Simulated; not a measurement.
# The stack of 1T-MnBr2 under Ga2S2, upper layer turned by 180° between two gates

How does the stack of 1T-MnBr2 under Ga2S2, upper layer turned by 180° take up charge from its gate?

Calculated with an electronic-structure code; plane-wave DFT, PBE-D3(BJ), built-in PAW.

**1. Set-up**

The cell holds 7 atoms: 2 Br, 1 Mn, 2 S and 2 Ga. Its edges and angles: a = 3.561 Å, b = 3.561 Å, c = 52.165 Å, α = 90.0°, β = 90.0°, γ = 120.0°. Regions: layer 1: 1T-MnBr2, 3 atoms (2 Br and 1 Mn); layer 2: Ga2S2, 4 atoms (2 S and 2 Ga). Vacuum lies along c.

**2. Relaxing the slab**

The starting cell is a guess, so the in-plane lattice and the atoms are relaxed first, with the slab cut off from its images along the normal.

input.yaml

```yaml
crystal:
  lattice:
    - [3.5611765, 0.0, 0.0]
    - [-1.78058825, 3.0840693164, 0.0]
    - [0.0, 0.0, 52.1654703223]
  atoms:
    - { symbol: Br, position: [0.6666666667, 0.3333333333, 0.3987311889] }
    - { symbol: Mn, position: [0.0, 0.0, 0.4277419377], spin: 4.0 }
    - { symbol: Br, position: [0.3333333333, 0.6666666667, 0.4567526865] }
    - { symbol: S, position: [0.0, 0.0, 0.5161789695] }
    - { symbol: Ga, position: [0.3333333333, 0.6666666667, 0.5353367725] }
    - { symbol: Ga, position: [0.3333333333, 0.6666666667, 0.5821110081] }
    - { symbol: S, position: [0.0, 0.0, 0.6012688111] }
  periodic: [true, true, false]
magnetization:
  spin_polarized: true
kpoints:
  mp_grid: { grid: [12, 12, 1] }
hamiltonian:
  xc: pbe
  dispersion: d3bj
scf:
  occupations: { method: fermi_dirac, width: 0.05 }
  convergence: { dr2_threshold: 1.0e-09 }
relax:
  f_tol: 0.004
  max_steps: 90
  cell: {}
output:
  write_potential: true
  write_density: true
  volumetric_format: npy
```

Started as:

```console
$ dft run input.yaml --threads 4 --pin off --max-ram 12288MiB --backend cpu --events-out ev --progress --plain --runs-dir out
```

Numbers of over 12 decimals in the logs are rounded to 6 here.

Log:

```text
Warning: relax.cell: scf.convergence.dr2_threshold = 1e-9 eV is looser than the 1.655086697e-10 eV advised for a relaxation that steers and ends on the stress (1e-10 eV for each atom of the cell: 7, times the square of relax.cell.stress_2d_tol = 0.05 N/m over 20.6 Å (the atoms' height at the walk's start and 5 Å past either face), 2.431e-2 GPa, over a crystal's default 0.05). What an SCF threshold leaves in a stress goes as its square root, and in the free energy as the threshold itself, and one threshold admits the most on a small cell: [figures from the program's tests cut] Set scf.convergence.dr2_threshold to 1.655086697e-10 eV or tighter. [rest of the remark cut]
Engine: dft, aarch64-unknown-linux-gnu
Pseudopotentials: kind: paw
Pseudopotential: Br, paw, valence charge 7, recommended cutoff 420 eV (normal), Br.paw
Pseudopotential: Mn, paw, valence charge 15, recommended cutoff 420 eV (normal), Mn.paw
Pseudopotential: S, paw, valence charge 6, recommended cutoff 420 eV (normal), S.paw
Pseudopotential: Ga, paw, valence charge 13, recommended cutoff 420 eV (normal), Ga.paw
Functional definition: PBE
  parameter kappa = 0.804
  parameter beta = 0.066725
  exchange = pbe_x(kappa = kappa, mu = beta*pi^2/3)
  correlation = pbe_c(beta = beta)
Crystal: 7 atoms, lattice volume = 572.929 Å³
Basis set: ecut = 420 eV, 11041 PW (Γ), exchange–correlation on 48×48×720 points (8 copies of the dense FFT grid, shifted against one another)
Bands: 43, of which v1, the nominal top of the filled ones, is band 34 counted from 1 (33 counted from 0)
Symmetry: 6 space group operations
Space group: P3m1 (ITA 156), of the structure as read, at distance tolerance 8.3e-5 Å
Magnetic group: BNS 156.49 (UNI 1279), of the structure as read, at distance tolerance 8.3e-5 Å
k-points: 19 of 144 (time reversal used)
Non-local potential: Br, projectors of the file, l = 0: 2, l = 1: 2, l = 2: 2
Non-local potential: Mn, projectors of the file, l = 0: 3, l = 1: 2, l = 2: 3, l = 3: 1
Non-local potential: S, projectors of the file, l = 0: 2, l = 1: 2, l = 2: 2
Non-local potential: Ga, projectors of the file, l = 0: 2, l = 1: 2, l = 2: 3, l = 3: 1
PAW form: soft (Blöchl's): semilocal exchange-correlation on the pseudo side does not see the compensation charge
PAW one-centre angular grid: Br, 110 points (default); XC on 64 Gauss nodes
PAW one-centre angular grid: Mn, 590 points (default); XC on 64 Gauss nodes
PAW one-centre angular grid: S, 110 points (default); XC on 64 Gauss nodes
PAW one-centre angular grid: Ga, 590 points (default); XC on 64 Gauss nodes
Starting moments: Σ|m| = 4 μB on 1 of 7 sites
Initial wavefunctions: pseudopotential atomic-orbital guess
Functional: x = pbe(κ = 0.804, μ = 0.219515), c = pbe(β = 0.066725)
SCF iter   1: F=—  HF=-18840.986740 eV  |F-HF|=—  |Δ(HF+E_count)|=         —  Δρ=1.87e-2 (↑1.87e-2 ↓1.21e-2)  dr2=2.38e0  dr2_m=7.88e-1  M=4.929 μB ∫|m|=4.931 μB  β_m=0.30  ethr=3.10e-3  ⟨swp⟩=17.6  Hψ=11474  notcnv=0  defer=13
Mixer restart at iter 1: flushing history
preconditioner: auto → LDOS  [metal: Δε(μ)=0.035 eV  Ē_g=12.370 eV  σ=0.050 eV  W_gap=0.17  n_scr=30 (ndim 8)  ℏωp=11.9 eV  f_vac=0.724  D(μ)=1.10/eV (n_scr^D=8)]
spin=Collinear: LDOS preconditioning applied to the charge; magnetization (m = ρ↑ − ρ↓) channel mixes plain (no charge-response kernel on spin).
SCF iter   2: F=—  HF=-18840.972247 eV  |F-HF|=—  |Δ(HF+E_count)|=   1.45e-2  Δρ=1.14e-2 (↑1.14e-2 ↓8.72e-3)  dr2=5.84e-1  dr2_m=3.71e-1  M=4.982 μB ∫|m|=4.984 μB  β_m=0.46  ethr=3.10e-3  ⟨swp⟩=2.4  Hψ=2818  notcnv=0  defer=97
preconditioner: auto → Resta (q_TF=auto, 1.908 Å⁻¹)  ε∞=1.9  [insulator: Δε(μ)=0.182 eV  Ē_g=12.597 eV  σ=0.050 eV  W_gap=0.71  n_scr=30 (ndim 8)  ℏωp=11.9 eV  f_vac=0.725  D(μ)=0.33/eV (n_scr^D=4)  ε∞_Penn≈1.9  vacuum switching on, ρ_ref=1.2e-2 e/Å³]
spin=Collinear: Resta preconditioning applied to the charge; magnetization (m = ρ↑ − ρ↓) channel mixes plain (no charge-response kernel on spin).
SCF iter   3: F=—  HF=-18841.358323 eV  |F-HF|=—  |Δ(HF+E_count)|=   3.86e-1  Δρ=4.05e-3 (↑4.05e-3 ↓2.88e-3)  dr2=9.33e-2  dr2_m=4.13e-2  M=4.999 μB ∫|m|=5.003 μB  β_m=0.52  ethr=8.72e-4  ⟨swp⟩=4.2  Hψ=3880  notcnv=0  defer=97
SCF iter   4: F=—  HF=-18841.433741 eV  |F-HF|=—  |Δ(HF+E_count)|=         —  Δρ=7.04e-4 (↑6.04e-4 ↓7.04e-4)  dr2=6.43e-3  dr2_m=7.88e-4  M=5.000 μB ∫|m|=5.001 μB  β_m=0.52  ethr=1.39e-4  ⟨swp⟩=3.9  Hψ=3586  notcnv=0  defer=120
SCF iter   5: F=—  HF=-18841.439905 eV  |F-HF|=—  |Δ(HF+E_count)|=   6.16e-3  Δρ=2.54e-4 (↑2.27e-4 ↓2.54e-4)  dr2=1.97e-3  dr2_m=7.66e-5  M=5.000 μB ∫|m|=5.001 μB  β_m=0.56  ethr=9.60e-6  ⟨swp⟩=3.2  Hψ=3382  notcnv=0  defer=120
SCF iter   6: F=—  HF=-18841.440708 eV  |F-HF|=—  |Δ(HF+E_count)|=   8.03e-4  Δρ=1.59e-4 (↑1.37e-4 ↓1.59e-4)  dr2=2.06e-3  dr2_m=3.10e-5  M=5.000 μB ∫|m|=5.001 μB  β_m=0.50  ethr=2.95e-6  ⟨swp⟩=2.5  Hψ=2484  notcnv=0  defer=120
SCF iter   7: F=—  HF=-18841.440740 eV  |F-HF|=—  |Δ(HF+E_count)|=   3.23e-5  Δρ=7.32e-5 (↑5.21e-5 ↓7.32e-5)  dr2=4.71e-5  dr2_m=1.36e-5  M=5.000 μB ∫|m|=5.001 μB  β_m=0.59  ethr=2.95e-6  ⟨swp⟩=1.9  Hψ=1817  notcnv=0  defer=120
SCF iter   8: F=—  HF=-18841.440793 eV  |F-HF|=—  |Δ(HF+E_count)|=   5.30e-5  Δρ=4.22e-5 (↑4.22e-5 ↓2.15e-5)  dr2=1.41e-5  dr2_m=4.04e-6  M=5.000 μB ∫|m|=5.001 μB  β_m=0.59  ethr=7.03e-8  ⟨swp⟩=3.0  Hψ=3494  notcnv=0  defer=120
SCF iter   9: F=—  HF=-18841.440794 eV  |F-HF|=—  |Δ(HF+E_count)|=   5.32e-7  Δρ=9.61e-6 (↑7.68e-6 ↓9.61e-6)  dr2=8.45e-7  dr2_m=2.01e-7  M=5.000 μB ∫|m|=5.001 μB  β_m=0.60  ethr=2.10e-8  ⟨swp⟩=2.6  Hψ=2925  notcnv=0  defer=120
SCF iter  10: F=—  HF=-18841.440795 eV  |F-HF|=—  |Δ(HF+E_count)|=   8.26e-7  Δρ=3.60e-6 (↑3.60e-6 ↓3.29e-6)  dr2=1.75e-7  dr2_m=1.59e-8  M=5.000 μB ∫|m|=5.001 μB  β_m=0.61  ethr=1.26e-9  ⟨swp⟩=3.0  Hψ=3436  notcnv=0  defer=120
SCF iter  11: F=—  HF=-18841.440795 eV  |F-HF|=—  |Δ(HF+E_count)|=   2.71e-8  Δρ=1.02e-6 (↑8.22e-7 ↓1.02e-6)  dr2=1.99e-8  dr2_m=2.04e-9  M=5.000 μB ∫|m|=5.001 μB  β_m=0.62  ethr=2.61e-10  ⟨swp⟩=3.0  Hψ=3641  notcnv=0  defer=120
SCF iter  12: F=—  HF=-18841.440795 eV  |F-HF|=—  |Δ(HF+E_count)|=   9.42e-9  Δρ=3.46e-7 (↑3.46e-7 ↓3.08e-7)  dr2=2.17e-9  dr2_m=3.01e-10  M=5.000 μB ∫|m|=5.001 μB  β_m=0.63  ethr=2.96e-11  ⟨swp⟩=2.9  Hψ=3126  notcnv=0  defer=120
SCF iter  13: F=-18841.440795 eV  HF=-18841.440795 eV  |F-HF|=5.89e-10  |Δ(HF+E_count)|=   3.24e-9  Δρ=1.48e-7 (↑1.31e-7 ↓1.48e-7)  dr2=1.88e-10  dr2_m=4.38e-11  M=5.000 μB ∫|m|=5.001 μB  ethr=1.49e-12  ⟨swp⟩=8.5  Hψ=13311  notcnv=0
[...]
Initial wavefunctions: pseudopotential atomic-orbital guess (no wavefunctions were taken with the density)
iter 1 solved again at ethr=1.23e-6 eV; its pass at ethr=3.10e-3 eV (dr2=8.21e-4 eV) is discarded
SCF iter   1: F=—  HF=-18841.915831 eV  |F-HF|=—  |Δ(HF+E_count)|=         —  Δρ=1.21e-4 (↑1.20e-4 ↓1.21e-4)  dr2=1.00e-5  dr2_m=4.12e-7  M=5.000 μB ∫|m|=5.001 μB  β_m=0.65  ethr=1.23e-6  ⟨swp⟩=5.0  Hψ=17136  notcnv=0
preconditioner: auto → Resta (q_TF=auto, 1.889 Å⁻¹)  ε∞=1.9  [insulator: Δε(μ)=1.147 eV  Ē_g=12.324 eV  σ=0.050 eV  W_gap=1.00  n_scr=30 (ndim 8)  ℏωp=11.6 eV  f_vac=0.721  D(μ)=0.00/eV (n_scr^D=0)  ε∞_Penn≈1.9  vacuum switching on, ρ_ref=1.1e-2 e/Å³]
spin=Collinear: Resta preconditioning applied to the charge; magnetization (m = ρ↑ − ρ↓) channel mixes plain (no charge-response kernel on spin).
SCF iter   2: F=—  HF=-18841.924825 eV  |F-HF|=—  |Δ(HF+E_count)|=   8.99e-3  Δρ=4.34e-5 (↑4.31e-5 ↓4.34e-5)  dr2=4.22e-6  dr2_m=8.49e-8  M=5.000 μB ∫|m|=5.001 μB  β_m=0.54  ethr=1.49e-8  ⟨swp⟩=3.6  Hψ=4267  notcnv=0
SCF iter   3: F=—  HF=-18841.926118 eV  |F-HF|=—  |Δ(HF+E_count)|=   1.29e-3  Δρ=2.07e-5 (↑2.05e-5 ↓2.07e-5)  dr2=1.51e-6  dr2_m=2.24e-8  M=5.000 μB ∫|m|=5.001 μB  β_m=0.53  ethr=6.31e-9  ⟨swp⟩=2.4  Hψ=2866  notcnv=0  defer=1
SCF iter   4: F=—  HF=-18841.926638 eV  |F-HF|=—  |Δ(HF+E_count)|=   5.20e-4  Δρ=4.00e-6 (↑3.85e-6 ↓4.00e-6)  dr2=4.69e-7  dr2_m=6.34e-9  M=5.000 μB ∫|m|=5.001 μB  β_m=0.50  ethr=2.25e-9  ⟨swp⟩=3.5  Hψ=3465  notcnv=0  defer=3
SCF iter   5: F=—  HF=-18841.926664 eV  |F-HF|=—  |Δ(HF+E_count)|=   2.64e-5  Δρ=1.83e-6 (↑1.70e-6 ↓1.83e-6)  dr2=1.19e-7  dr2_m=4.26e-9  M=5.000 μB ∫|m|=5.001 μB  β_m=0.50  ethr=6.99e-10  ⟨swp⟩=2.1  Hψ=2017  notcnv=0  defer=5
SCF iter   6: F=—  HF=-18841.926670 eV  |F-HF|=—  |Δ(HF+E_count)|=   5.51e-6  Δρ=1.01e-6 (↑1.01e-6 ↓9.66e-7)  dr2=2.13e-8  dr2_m=2.47e-9  M=5.000 μB ∫|m|=5.001 μB  β_m=0.69  ethr=1.78e-10  ⟨swp⟩=2.0  Hψ=2098  notcnv=0  defer=5
SCF iter   7: F=—  HF=-18841.926700 eV  |F-HF|=—  |Δ(HF+E_count)|=   3.07e-5  Δρ=3.34e-7 (↑2.19e-7 ↓3.34e-7)  dr2=1.80e-9  dr2_m=1.35e-10  M=5.000 μB ∫|m|=5.001 μB  β_m=0.68  ethr=3.19e-11  ⟨swp⟩=4.0  Hψ=3838  notcnv=0  defer=5
SCF iter   8: F=—  HF=-18841.926701 eV  |F-HF|=—  |Δ(HF+E_count)|=   1.78e-7  Δρ=1.36e-7 (↑1.36e-7 ↓7.84e-8)  dr2=1.07e-10  dr2_m=3.68e-11  M=5.000 μB ∫|m|=5.001 μB  β_m=0.74  ethr=2.69e-12  ⟨swp⟩=2.9  Hψ=3284  notcnv=0  defer=6
SCF iter   9: F=-18841.926701 eV  HF=-18841.926701 eV  |F-HF|=6.72e-9  |Δ(HF+E_count)|=   4.12e-9  Δρ=5.25e-8 (↑5.25e-8 ↓3.14e-8)  dr2=4.75e-11  dr2_m=1.33e-12  M=5.000 μB ∫|m|=5.001 μB  ethr=1.00e-12  ⟨swp⟩=12.5  Hψ=12441  notcnv=0
SCF 7 converged in 9 iterations: F = -18841.926701 eV  dr2 = 4.75e-11
relax step   7: F+E_penalty+E_count = -18841.92670054 eV  Δ(F+E_penalty+E_count) = -1.715e-3 eV  max|allowed force component| = 2.747e-3 eV/Å  Δτ_max = 0.0000 Å  P = -0.006 N/m  Ω = 607.740 Å³  fix = [c, alpha, beta]  reactions: c -0.000 N/m  stress off target by 5.84e-3 N/m on what of the cell is left free  SCF on the basis re-selected at this cell (its energy is not comparable with the rows above)  (9 SCF iters)
basis re-selected at this cell: Δ(F+E_penalty+E_count) = -1.715e-3 eV, ΔP = -0.005 N/m vs the last step (what re-selecting the basis moved, of the pressure what is left beyond the Pulay correction that the steps carried, after the strain that the cell walked since its last selection, with what the two solves' SCF thresholds leave and, on support functions, any second-order correction that the steps lacked; it is no measure of the basis error at this ecutwfc). The dense FFT grid was sized anew with the basis: this SCF ran on 25×25×360 points, the steps before it on 24×24×360, so part of this shift can come from that change (see relax.cell in the input reference). [rest of the remark cut]
WARN: The output density's exchange-correlation potential varies sharply where the density is thin. Do not read a vacuum level from v_tot or v_xc, or from such a field of the output density. On a cell that repeats whose density bears no net charge and no dipole along the vacuum's axis use v_es (v_loc + v_h of the components); under efield.dipole_correction with no amplitude use v_es + v_field, which holds any externa [...]
SCF converged after 9 iterations
Magnetization: 5.0000 μB (36.0000 up, 31.0000 down)
Absolute magnetization: 5.0002 μB (∫|ρ↑−ρ↓|, with the PAW one-centre terms)
Spin contamination: 0.0070 ħ² per cell (⟨S²⟩ above its minimum at these occupations)
Per-site moments (μB) at R_I (Å): [(0.123273, 1.092757), (4.366748, 1.091008), (0.122481, 1.091008), (0.00155221, 0.975504), (0.000499449, 0.975504), (0.000221069, 0.976046), (0.000406692, 0.976046)]
Free energy (F): -18841.926701 eV
Harris-Foulkes:  -18841.926701 eV  (|F-HF|=6.72e-9)
Internal energy: -18841.926700 eV  (E = F + TS)
E sigma→0 (E₀):  -18841.926700 eV
Entropy (-TS):   -0.000001 eV (-0.000 meV/atom)
Fermi energy:    -5.106132 eV
--- Per-component energies (eV) ---
  E_band       = -1323.933637
  E_kinetic    = 1009.295512
  E_local      = -310236.602752  (includes V_loc(G=0)·N_el)
  E_nonlocal   = 1302.663548
  E_hartree    = 154203.388710
  E_xc         = -970.545539
  E_vxc        = -637.400982  (∫ρ·V_xc dr)
  E_paw        = -10981.072474  (= ΣΔE_a)
  E_vpaw       = -1168.667393  (= ΣTr[D̂ρ^β])
  E_aug_tail   = -0.000234  (compensation charges beyond the density's cutoff)
  E_ewald      = 146832.672831
  E_disp       = -1.726301  (pairwise vdW)
  E_smearing   = -0.000001  (= −TS)
  E_closure    = -0.000000  (closes the sum)
  Σ components = -18841.926701   (vs F -18841.926701, Δ=0.00e0)
--- Forces (eV/Å), atoms counted from 1 ---
  atom   1  Br     0.00000000    -0.00000000     0.00130772
  atom   2  Mn     0.00000000    -0.00000000    -0.00217696
  atom   3  Br    -0.00000000     0.00000000     0.00088039
  atom   4  S      0.00000000    -0.00000000     0.00008318
  atom   5  Ga     0.00000000     0.00000000    -0.00225752
  atom   6  Ga     0.00000000     0.00000000     0.00274740
  atom   7  S      0.00000000    -0.00000000    -0.00058381
  max |Σ_I F_I| component: 3.87e-7 eV/Å
--- 2D stress c σ (N/m, compression-positive) ---
       -0.005841       0.000000       0.000000
        0.000000      -0.005841      -0.000000
        0.000000      -0.000000      -0.000000
  P = ½ c Tr σ = -0.0058 N/m
--- Band table (eV; the first three rows and the last of 38) ---
  k-point 0 ↑: bands = [... 30 lower, -7.1665, -7.1227, -7.1227, -6.1469, -5.6767, -5.6767, -4.0010, -2.9323, ... 5 higher]
  k-point 1 ↑: bands = [... 30 lower, -7.2360, -7.2224, -7.1331, -6.1139, -5.8684, -5.7169, -3.5944, -2.5714, ... 5 higher]
  k-point 2 ↑: bands = [... 30 lower, -7.4665, -7.2731, -7.1488, -6.3641, -5.9927, -5.7983, -3.0108, -2.5464, ... 5 higher]
  k-point 18 ↓: bands = [... 30 lower, -7.5066, -3.6362, -3.5914, -3.5833, -3.3738, -2.9334, -2.9037, -2.3498, ... 5 higher]
  the weakly bound empty levels are not read free of the cell's end (no_gap_told)
--- Relaxed structure (6 steps of the walk, 6 accepted, 1 SCFs on fresh bases) ---
  F+E_penalty+E_count = -18841.92670054 eV   max|allowed force component| = 2.747e-3 eV/Å   (the final SCF, on the basis selected at the relaxed cell)
  cell:  # Å, volume = 607.7404 Å³
    - [3.667771, 0, 0]
    - [-1.833885, 3.176383, 0]
    - [0, 0, 52.1654703223]
  atoms:
    - { symbol: Br, position: [0.666667, 0.333333, 0.394861] }
    - { symbol: Mn, position: [-4.674069735540445e-17, -4.720335989272344e-17, 0.425374] }
    - { symbol: Br, position: [0.333333, 0.666667, 0.455752] }
    - { symbol: S, position: [-4.105702125499656e-17, -4.720335989272344e-17, 0.516838] }
    - { symbol: Ga, position: [0.333333, 0.666667, 0.537020] }
    - { symbol: Ga, position: [0.333333, 0.666667, 0.584019] }
    - { symbol: S, position: [-3.668142659681048e-17, -4.720335989272344e-17, 0.604258] }
```

Wall time 3.2 min (4 threads of Arm Neoverse V2, shared host); peak memory 1.5 GiB.

Relaxation path:

```tsv
step	energy less that of the first step (eV)	largest force component (eV/Å)	volume (Å³)
1	0.0000	1.2316	572.93
2	-0.4220	0.4884	594.30
3	-0.4819	0.1159	606.94
4	-0.4839	0.0305	608.24
5	-0.4842	0.0071	607.78
6	-0.4842	0.0026	607.74
7*	-0.4859	0.0027	607.74
```

Relaxation steps marked * repeat the geometry before them on a plane-wave basis chosen anew for their cell, so energy and pressure can jump there.

The run keeps the 6 symmetry operations that it works with, so distortions that break them were not tested.

```tsv
cell as run	before	after	change
a (Å)	3.561	3.668	+3.0 %
b (Å)	3.561	3.668	+3.0 %
```

The atoms that moved most (Å, along periodic axes as changes of fractional coordinates times the final cell, across vacuum about the mean position):

```tsv
atom	dx	dy	dz	length
Br1	0.000	0.000	-0.202	0.202
S7	0.000	0.000	0.156	0.156
Mn2	0.000	0.000	-0.124	0.124
Ga6	0.000	0.000	0.100	0.100
Ga5	0.000	0.000	0.088	0.088
Br3	0.000	0.000	-0.052	0.052
S4	0.000	0.000	0.034	0.034
```

This step gave:

```yaml
total_moment: 5.000 μB
site_moments: 0.1233, 4.367, 0.1225, 0.001552, 4.99e-4, 2.21e-4, 4.07e-4 μB
```

Site moment by atom:

```tsv
atom	site moment (μB)
Br1	0.12
Mn2	4.37
Br3	0.12
S4	0.00
Ga5	0.00
Ga6	0.00
S7	0.00
```

The lattice constant a goes from 3.561 to 3.668 Å.

(Continued in part 2 of 4.)

[Logs are printed without paths, hosts, clocks, repeated set-up lines and the standing remarks that a program may print on its own settings, such as how far it seeks lower states.]

[Hosts, paths, dates, database ids (printed as entryN), source tags and the programs' standing remarks are cut or masked in the printed files.]

[Maps of the electrostatic potential energy from the program leave out the sawtooth potential of an applied field or a dipole correction, so their vacuum need not be flat; planar profiles and work functions include it.]
